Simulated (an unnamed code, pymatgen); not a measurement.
**Simulating diffraction from Li3FeSI2F**

Aim: the powder lines of Li3FeSI2F, from the structure by a short script. A made-up structure: cell and coordinates come from a PBE relaxation of a made-up starting structure.

Library: pymatgen 2026.9.24; kinematic powder X-ray diffraction, neutral independent atoms without anomalous dispersion, Lorentz-polarisation factor of an unpolarised beam without monochromator. For the neutron runs: kinematic powder neutron diffraction, constant wavelength, bound coherent scattering lengths of natural elements, Lorentz factor 1/(sin² θ cos θ), nuclear scattering alone.

## Run 1: Cu Kα (mean) X-rays, λ = 1.54184 Å

sample.cif:

```cif
data_sample
_cell_length_a 3.68974
_cell_length_b 3.68974
_cell_length_c 11.67784
_cell_angle_alpha 90.0000
_cell_angle_beta 90.0000
_cell_angle_gamma 90.0000
_space_group_name_H-M_alt 'P4/mmm'
_space_group_IT_number 123
loop_
_space_group_symop_operation_xyz
  'x,y,z'
  '-x,-y,-z'
  '-y,x,z'
  'y,-x,-z'
  '-x,-y,z'
  'x,y,-z'
  'y,-x,z'
  '-y,x,-z'
  'x,-y,-z'
  '-x,y,z'
  '-y,-x,-z'
  'y,x,z'
  '-x,y,-z'
  'x,-y,z'
  'y,x,-z'
  '-y,-x,z'
loop_
_atom_site_label
_atom_site_type_symbol
_atom_site_fract_x
_atom_site_fract_y
_atom_site_fract_z
_atom_site_occupancy
  I1 I 0.000000 0.000000 0.73269 1
  Fe1 Fe 0.000000 0.000000 0.000000 1
  S1 S 0.500000 0.500000 0.000000 1
  F1 F 0.500000 0.500000 0.500000 1
  Li1 Li 0.500000 0.500000 0.65888 1
  Li2 Li 0.000000 0.000000 0.500000 1
```

File run.py:

```python
from pymatgen.analysis.diffraction.xrd import XRDCalculator
from pymatgen.io.cif import CifParser

s = CifParser("sample.cif", occupancy_tolerance=1.01).parse_structures(primitive=False)[0]
print(s.composition.formula, "|", len(s), "sites | density %.3f g/cm^3" % s.density)
calc = XRDCalculator(wavelength="CuKa")
pat = calc.get_pattern(s, two_theta_range=(5, 75))
print("2theta      d       I   hkl x multiplicity")
for tt, d, i, hkls in zip(pat.x, pat.d_hkls, pat.y, pat.hkls):
    if i >= 1:
        print("%7.3f %7.4f %7.2f  " % (tt, d, i) + " ".join("(" + " ".join(map(str, h["hkl"])) + ")x%d" % h["multiplicity"] for h in hkls))
```

```console
$ python run.py
```

```text
Li3 Fe1 S1 I2 F1 | 8 sites | density 3.985 g/cm^3
2theta      d       I   hkl x multiplicity
  7.570 11.6778   12.76  (0 0 1)x2
 15.174  5.8389   34.29  (0 0 2)x2
 22.846  3.8926   21.37  (0 0 3)x2
 24.120  3.6897   90.89  (1 0 0)x4
 28.619  3.1192  100.00  (1 0 2)x8
 30.623  2.9195   45.52  (0 0 4)x2
 33.463  2.6779   15.43  (1 0 3)x8
 34.373  2.6090   82.89  (1 1 0)x4
 35.248  2.5463    1.29  (1 1 1)x8
 37.766  2.3821   15.62  (1 1 2)x8
 39.355  2.2895   48.14  (1 0 4)x8
 41.674  2.1673   16.61  (1 1 3)x8
 45.990  1.9734    3.80  (1 0 5)x8
 46.692  1.9454   53.75  (1 1 4)x8
 49.401  1.8449   28.42  (2 0 0)x4
 51.983  1.7591    6.62  (2 0 2)x8
 52.593  1.7402    1.51  (1 1 5)x8
 53.208  1.7215   12.40  (1 0 6)x8
 55.047  1.6683    3.90  (0 0 7)x2
 55.088  1.6671    7.15  (2 0 3)x8
 55.705  1.6501   18.35  (2 1 0)x8
 58.090  1.5879   25.50  (2 1 2)x16
 59.229  1.5600    1.50  (1 1 6)x8
 59.249  1.5596   25.52  (2 0 4)x8
 60.948  1.5201   10.22  (1 0 7)x8
 60.987  1.5192    4.92  (2 1 3)x16
 63.758  1.4597    3.38  (0 0 8)x2
 64.913  1.4365   22.02  (2 1 4)x16
 66.529  1.4055    8.79  (1 1 7)x8
 69.215  1.3574    4.64  (1 0 8)x8
 69.784  1.3477    2.44  (2 1 5)x16
 72.450  1.3045    8.69  (2 2 0)x4
 74.481  1.2739    8.45  (1 1 8)x8
 74.534  1.2731    2.48  (2 2 2)x8
```

Time and hardware: 1.4 s on 4 threads of Arm Neoverse V1 (shared host), peak memory 0.17 GiB.

34 lines are printed; the strongest is 102 at 28.62° (d = 3.119 Å).

## Run 2: neutrons of λ = 1.594 Å

run.py:

```python
from pymatgen.analysis.diffraction.neutron import NDCalculator
from pymatgen.core import Structure

s = Structure.from_file("sample.cif")
print(s.composition.formula, "|", len(s), "sites | density %.3f g/cm^3" % s.density)
calc = NDCalculator(wavelength=1.594, debye_waller_factors={"I": 1.0, "Fe": 0.93, "S": 1.41, "F": 1.77, "Li": 1.8})
pat = calc.get_pattern(s, two_theta_range=(10, 70))
from math import pi
print("  2theta        Q        d        I  hkl")
for tt, d, i, hkls in zip(pat.x, pat.d_hkls, pat.y, pat.hkls):
    if i >= 1:
        print(f"{tt:8.3f} {2 * pi / d:8.4f} {d:8.4f} {i:8.2f}  " + " ".join("(" + " ".join(map(str, h["hkl"])) + ")x%d" % h["multiplicity"] for h in hkls))
```

```console
$ python run.py
```

```text
Li3 Fe1 S1 I2 F1 | 8 sites | density 3.985 g/cm^3
  2theta        Q        d        I  hkl
  15.690   1.0761   5.8389    14.45  (0 0 2)x2
  23.629   1.6141   3.8926     8.22  (0 0 3)x2
  24.949   1.7029   3.6897    39.39  (1 0 0)x4
  26.186   1.7859   3.5183    46.71  (1 0 1)x8
  29.609   2.0144   3.1192    48.87  (1 0 2)x8
  31.685   2.1522   2.9195    52.62  (0 0 4)x2
  34.630   2.3463   2.6779   100.00  (1 0 3)x8
  35.574   2.4082   2.6090    55.57  (1 1 0)x4
  36.481   2.4676   2.5463    18.29  (1 1 1)x8
  39.095   2.6377   2.3821     8.97  (1 1 2)x8
  40.744   2.7444   2.2895     7.08  (1 0 4)x8
  43.153   2.8991   2.1673    10.43  (1 1 3)x8
  47.640   3.1839   1.9734     6.69  (1 0 5)x8
  48.370   3.2298   1.9454    90.35  (1 1 4)x8
  51.190   3.4058   1.8449    27.23  (2 0 0)x4
  51.872   3.4480   1.8223     9.24  (2 0 1)x8
  53.880   3.5717   1.7591     4.59  (2 0 2)x8
  54.516   3.6107   1.7402     1.68  (1 1 5)x8
  55.158   3.6499   1.7215     2.56  (1 0 6)x8
  57.076   3.7663   1.6683     7.47  (0 0 7)x2
  57.119   3.7689   1.6671     6.34  (2 0 3)x8
  57.763   3.8078   1.6501    15.92  (2 1 0)x8
  58.392   3.8456   1.6339    18.83  (2 1 1)x16
  60.254   3.9569   1.5879    22.06  (2 1 2)x16
  61.445   4.0276   1.5600     1.18  (1 1 6)x8
  61.466   4.0288   1.5596    56.50  (2 0 4)x8
  63.243   4.1334   1.5201    23.75  (1 0 7)x8
  63.283   4.1357   1.5192    59.49  (2 1 3)x16
  66.185   4.3043   1.4597     8.52  (0 0 8)x2
  66.806   4.3401   1.4477     1.18  (2 0 5)x8
  67.396   4.3739   1.4365     6.59  (2 1 4)x16
  69.091   4.4704   1.4055    21.02  (1 1 7)x8
```

Time and hardware: 1.5 s on 4 threads of Arm Neoverse V1 (shared host), peak memory 0.17 GiB.

32 lines are printed; the strongest is 103 at 34.63° (d = 2.678 Å).

**Reading.** The cell of run 1 is tetragonal, P4/mmm. In the true structure no condition holds for general hkl: the lattice is primitive. The space group sets no further condition on zones or rows. Absences alone leave P4, P-4, P4/m, P422, P4mm, P-42m, P-4m2 and P4/mmm; intensities must choose among them.

[Logs are printed without paths, hosts, clocks, repeated set-up lines and the standing remarks that a program may print on its own settings, such as how far it seeks lower states.]

[A formula made up here can match a known compound.]
